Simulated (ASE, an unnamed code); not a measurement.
# A ladder of settings on Mo(110)/AlP(110) interface (96 atoms), part 3 of 3

Aim: see how far forces and energy of Mo(110)/AlP(110) interface (96 atoms) move when the settings change, and what each change costs. A setting counts as converged where the r.m.s. difference of forces stays under 1 % of the r.m.s. force.

unnamed code; Kohn-Sham DFT, PBE, PAW (set soft_2), plane waves.

The cell: 48 Mo, 24 Al and 24 P. The host structure and its lattice constant were typed by rule, without a check against the phase diagram. Beside vacuum, support functions can miss their usual error bounds without a warning. The main run has no spin polarisation.

So far. Step 5 (Isolated slab (cell lengthened by the program)): Forces differ from the reference by 1.9 meV/Å r.m.s., 0.31 % of their size. It took 3.0 times the reference's time (shared host, so rough). Step 6 (Cutoff 300 eV): Forces differ from the reference by 4.3 meV/Å r.m.s., 0.70 % of their size, within a tolerance of 1 %; the energy by +44 meV/atom. The setting is coarser than the default on purpose.

**8. The reference in detail (continued)**

Electrostatic potential energy in the ca plane at fractional y = 0.029, with atoms of Mo and P within 0.2 Å of it. With pseudopotentials it is smooth inside the atoms' cores, unlike the true potential.

Values in eV, 13 rows by 16 columns, each cell a mean:
```
  8   8   8   3 -20  -5  -1   2   5  -1   5   7   4  -2   5   8
  8   8   8   7   3   4  -7  -3  -3 -38  -4   7 -10 -39   3   8
  8   8   8   7   3   4  -4  -1   0 -30  -5  -3  -7 -25   5   9
  8   8   8   7   2   3 -24 -13   7   7   3  -4   5   7   8   9
  8   8   7  -5 -46 -15   1   4   8   7  -2 -25   2   7   7   8
  8   8   8  -1 -33 -10 -16 -11   4  -1 -10 -42  -3  -2   4   7
  8   8   8   7   4   2 -39 -30   1  -8   2   4   1  -8   3   7
  8   8   8   4  -9   0   0   2   3 -10   4   8   1 -11   6   8
  8   8   8   6  -2   3   1   3  -6 -52  -9   3 -15 -49   2   9
  8   8   8   3 -20  -4   3   5   6  -3   0  -8   1   0   8   9
  8   8   8   4 -14  -3 -19 -12   7   8   4  -3   6   8   8   8
  8   8   8   6   0   0 -44 -32   4   5 -12 -49  -2   4   6   8
  8   8   8  -2 -46 -17  -1   2   3  -8  -3 -15  -1  -8   3   7
```
Columns run along c (16.0 Å, from fractional 0.07 to 0.85 of the cell; values clipped at the 3rd and 97th percentile), rows up along a (13.4 Å). Atoms in or near the plane, at fractional coordinates: Mo at (0.40, 0.13), Mo at (0.29, 0.62), P at (0.53, 0.34), P at (0.62, 0.09), P at (0.71, 0.35), P at (0.53, 0.84), P at (0.62, 0.60), P at (0.71, 0.85).

Mean Löwdin charges: Al +0.36, Mo +0.11, P -0.35 e (they miss 0.63 % of the electrons, so they add up to more than the cell's charge). Charges this small depend on the projection, at times even in sign. Within 0.4 eV of the Fermi level the largest share is Mo d (76 % of the projected weight). The potential slopes across the vacuum by 0.033 eV/Å: the slab bears a dipole, and with periodic images along the normal there is no flat vacuum level to read.

**9. Structure statistics**

Bonds and neighbours are counted at the geometry of the runs.

Normalised to the volume that the atoms fill. Pair distribution functions g(r), in bins of 0.2 Å:

```csv
r (Å),total,Mo-Mo,Mo-Al,Mo-P,Al-Al,Al-P,P-P
2.30,1.99,0.00,0.00,0.00,0.00,15.90,0.00
2.50,0.27,0.00,0.00,0.00,0.00,2.15,0.00
2.70,3.04,12.13,0.00,0.00,0.00,0.00,0.00
2.90,0.32,0.08,0.60,0.60,0.00,0.00,0.00
3.10,1.73,5.88,0.52,0.51,0.00,0.00,0.00
3.30,0.06,0.24,0.00,0.00,0.00,0.00,0.00
3.50,0.21,0.00,0.41,0.42,0.00,0.00,0.00
3.70,0.02,0.00,0.00,0.00,0.18,0.00,0.18
3.90,2.14,0.00,0.32,0.20,16.06,0.00,16.07
4.10,0.03,0.00,0.00,0.12,0.00,0.00,0.00
4.30,0.20,0.10,0.34,0.37,0.00,0.00,0.00
4.50,2.67,4.47,0.37,0.46,0.00,10.79,0.00
4.70,0.24,0.00,0.52,0.40,0.00,0.06,0.00
4.90,0.06,0.00,0.10,0.13,0.00,0.00,0.00
5.10,0.71,1.10,0.90,0.82,0.00,0.00,0.00
5.30,1.39,4.48,0.50,0.56,0.00,0.00,0.09
5.50,1.08,1.98,0.33,0.33,3.38,0.00,3.30
5.70,0.15,0.00,0.35,0.25,0.00,0.00,0.00
5.90,0.79,0.00,0.36,0.46,0.00,4.70,0.00
6.10,0.31,0.00,0.47,0.57,0.00,0.42,0.00
6.30,0.44,0.76,0.55,0.46,0.00,0.00,0.00
6.50,0.29,0.00,0.62,0.52,0.00,0.00,0.00
6.70,1.29,0.00,0.75,0.79,7.21,0.00,7.21
6.90,0.90,2.68,0.44,0.46,0.00,0.00,0.00
7.10,1.16,1.71,0.45,0.50,0.00,4.01,0.00
7.30,0.38,0.00,0.76,0.77,0.00,0.00,0.00
7.50,0.29,0.00,0.61,0.55,0.00,0.00,0.00
7.70,1.05,2.03,0.49,0.50,2.37,0.00,2.37
```

The surroundings of Al55, whose charge lies farthest from its element's mean, nearest first, numbered as they follow in the input and with coordinates relative to it.

```csv
atom,x,y,z,distance (Å),Löwdin charge (e),Fx,Fy,Fz (eV/Å)
Al55,0.00,0.00,0.00,0.00,0.15,-0.02,0.11,-0.78
P58,1.07,-0.82,1.93,2.35,-0.32,0.64,-0.06,0.62
P92,-0.03,2.36,0.05,2.36,-0.32,0.10,0.09,-1.66
P50,-2.25,-0.78,-0.01,2.38,-0.29,-0.13,0.09,-1.71
Mo30,-0.07,-1.17,-2.65,2.90,0.11,0.32,-0.05,-0.52
Mo32,0.70,1.47,-2.66,3.11,0.14,-0.23,0.03,0.67
Mo22,-2.28,0.40,-2.65,3.52,0.18,-0.34,0.10,0.13
Al57,3.31,-0.02,1.94,3.83,0.39,0.26,-0.18,0.16
Al69,1.10,-3.15,1.94,3.86,0.38,0.24,-0.27,0.03
Al85,2.22,3.16,0.04,3.86,0.17,-0.23,-0.29,-0.91
Al51,-3.35,-0.05,1.95,3.87,0.38,-0.10,0.40,-0.15
Al67,-2.27,-3.15,0.04,3.88,0.18,-0.08,-0.03,-0.99
Al93,-1.15,3.18,1.94,3.90,0.40,0.23,-0.27,0.26
Al59,-0.02,-0.04,3.91,3.91,0.52,-0.81,1.02,-1.54
Mo40,2.92,-0.07,-2.60,3.91,0.16,0.29,-0.41,-0.09
```

**10. What came out**

| Property | Result |
| --- | --- |
| free energy per atom | -2800.9079 eV/atom |
| r.m.s. force component | 0.6114 eV/Å |
| wall time of the 5 DFT runs | 45 min |

Tightening the reference moves its forces by 0.31 % with cutting off the images along the normal, within the tolerance. No finished run tests a higher cutoff or a denser k-mesh on its own, so convergence there is open, and in a cell without a clear gap sampling can be the largest error. Of the other numerical variants, support functions medium (0.066 %) and cutoff 300 eV (0.70 %) stay within 1 % of the reference; Γ point alone (11 %) lies over 1 %. Differences between support functions and plane waves include what basis error the plane-wave run still has.

In the run with isolated slab (cell lengthened by the program): the potential stands 4.25 eV above the Fermi level over the upper face and 4.54 eV under the lower one: the slab bears a dipole, and each value reads the work function of its face. In the reference run: 36 levels are partly filled, by over 2 % (on the run's k-points): no clear gap opens at this level. Levels of broken or missing bonds inside a gap of the host would look the same.

Caveats: The geometry was built by rule, was displaced at random and isn't relaxed at this level: its force components are 0.61 eV/Å r.m.s. The slab bears a dipole and has periodic images along its normal, so a spurious field crosses the vacuum.

Wall times in the study that this comes from, which may hold more runs than are used here (AlMo2P, 96 atoms), on shared hosts:

| program | run | level | k-mesh | cutoff | hardware | runs | wall time |
| --- | --- | --- | --- | --- | --- | --- | --- |
| ASE | building the cell | – | – | – | 1 thread of Intel Xeon at 2.80GHz (Skylake/Cascade Lake) | 1 | 1.5 s |
| unnamed code | SCF and DOS | PBE | 2×2×1 | 420 eV | 4 threads of Arm Neoverse V1 | 2 | 8.7 to 27 min each |
| unnamed code | SCF and DOS (altered settings) | PBE | 1×1×1 | 420 eV | 4 threads of Arm Neoverse V1 | 1 | 87 s |
| unnamed code | SCF | PBE, medium-accuracy support functions | 2×2×1 | 420 eV | 4 threads of Arm Neoverse V1 | 1 | 3.1 min |
| unnamed code | SCF and DOS (altered settings) | PBE | 2×2×1 | 300 eV | 4 threads of Arm Neoverse V1 | 1 | 4.8 min |

[Logs are printed without paths, hosts, clocks, repeated set-up lines and the standing remarks that a program may print on its own settings, such as how far it seeks lower states.]

[Hosts, paths, dates, database ids (printed as entryN), source tags and the programs' standing remarks are cut or masked in the printed files.]
